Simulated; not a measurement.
# GeF2 (model cell, started as fluorite), mode at q = (0, 0.25, 0.25) of 130.4i cm⁻¹, pattern of space group no. 51: energy from the parent against largest atomic shift, fitted and tested on a withheld row

System: GeF2 (model cell, started as fluorite), mode at q = (0, 0.25, 0.25) of 130.4i cm⁻¹, pattern of space group no. 51, 4 Ge and 8 F in the cell. Cell as run: a = 3.856, b = 3.856, c = 10.907 Å, angles 90.0, 90.0, 90.0°, 12 atoms. From the study “GeF2 (model cell, started as fluorite): a soft mode frozen in”.

Method: DFT PBEsol, scalar-relativistic, plane waves, PAW. Settings shared by all rows: cutoff 420 eV. Each path keeps the symmetry of its pattern, so a lower phase may lie along a pattern not tried. The starting cell was built on a prototype and not taken from a measurement, so the phase need not exist.

The table, with one value held back:

```tsv
largest atomic shift (Å)	energy from the parent (meV/atom)
0	0.00
0.04	-0.56
0.08	-2.12
0.14	?
0.22	-7.50
0.32	5.39
```

Q: Choose a law, fit it, and give the withheld energy from the parent (largest atomic shift = 0.14 Å).

**Law.** Measured from the parent, where it is zero, the energy is expanded in even powers of the amplitude, as for a mode whose two signs are alike. In symbols, E = c2 u² + c4 u⁴ + c6 u⁶, with energy from the parent in meV/atom.

**Fit.** Least squares on 4 rows gives c2 = -359.068, c4 = 4393.32 and c6 = -3640.27.

```tsv
largest atomic shift (Å)	computed	fit	computed − fit
0.04	-0.56	-0.563	0.003
0.08	-2.12	-2.119	-0.001
0.22	-7.50	-7.500	0.000
0.32	5.39	5.390	0.000
```

The quadratic term is negative, so the parent is unstable along this mode; the fit's minimum lies at u = 0.208 Å, 7.61 meV/atom down.

**Prediction.** At largest atomic shift = 0.14 Å the law predicts -5.377 meV/atom. The computed value is -5.37 meV/atom, within one unit of its last digit of the prediction. The row lies between fitted rows, so this is an interpolation.

Wall times in the study that this comes from, which may hold more runs than are used here (PBEsol, GeF2, cutoff 420 eV), all on 4 threads of Arm Neoverse V1, shared host:

| run | atoms | k-mesh | q-mesh | runs | wall time |
| --- | --- | --- | --- | --- | --- |
| SCF | 3 | 6×6×6 | – | 1 | 0.44 s |
| cell relaxation | 3 | 6×6×6 | – | 3 | 1.2 to 2.6 s each |
| cell relaxation | 3 | 8×8×8 | – | 1 | 1.5 s |
| DFPT phonons and Raman tensors | 3 | 8×8×8 | – | 1 | 96 s |
| DFPT phonons | 3 | 8×8×8 | 4×4×4 | 1 | 1.8 min |
| SCF | 12 | 6×4×4 | – | 9 | 6.7 to 9.6 s each |
| cell relaxation | 12 | 6×4×4 | – | 1 | 4 min |
| SCF | 12 | 6×6×2 | – | 20 | 3.5 to 20 s each |
| cell relaxation | 12 | 6×6×2 | – | 2 | 68 s to 4.6 min each |

[Logs are printed without paths, hosts, clocks, repeated set-up lines and the standing remarks that a program may print on its own settings, such as how far it seeks lower states.]

[Hosts, paths, dates, database ids (printed as entryN), source tags and the programs' standing remarks are cut or masked in the printed files.]
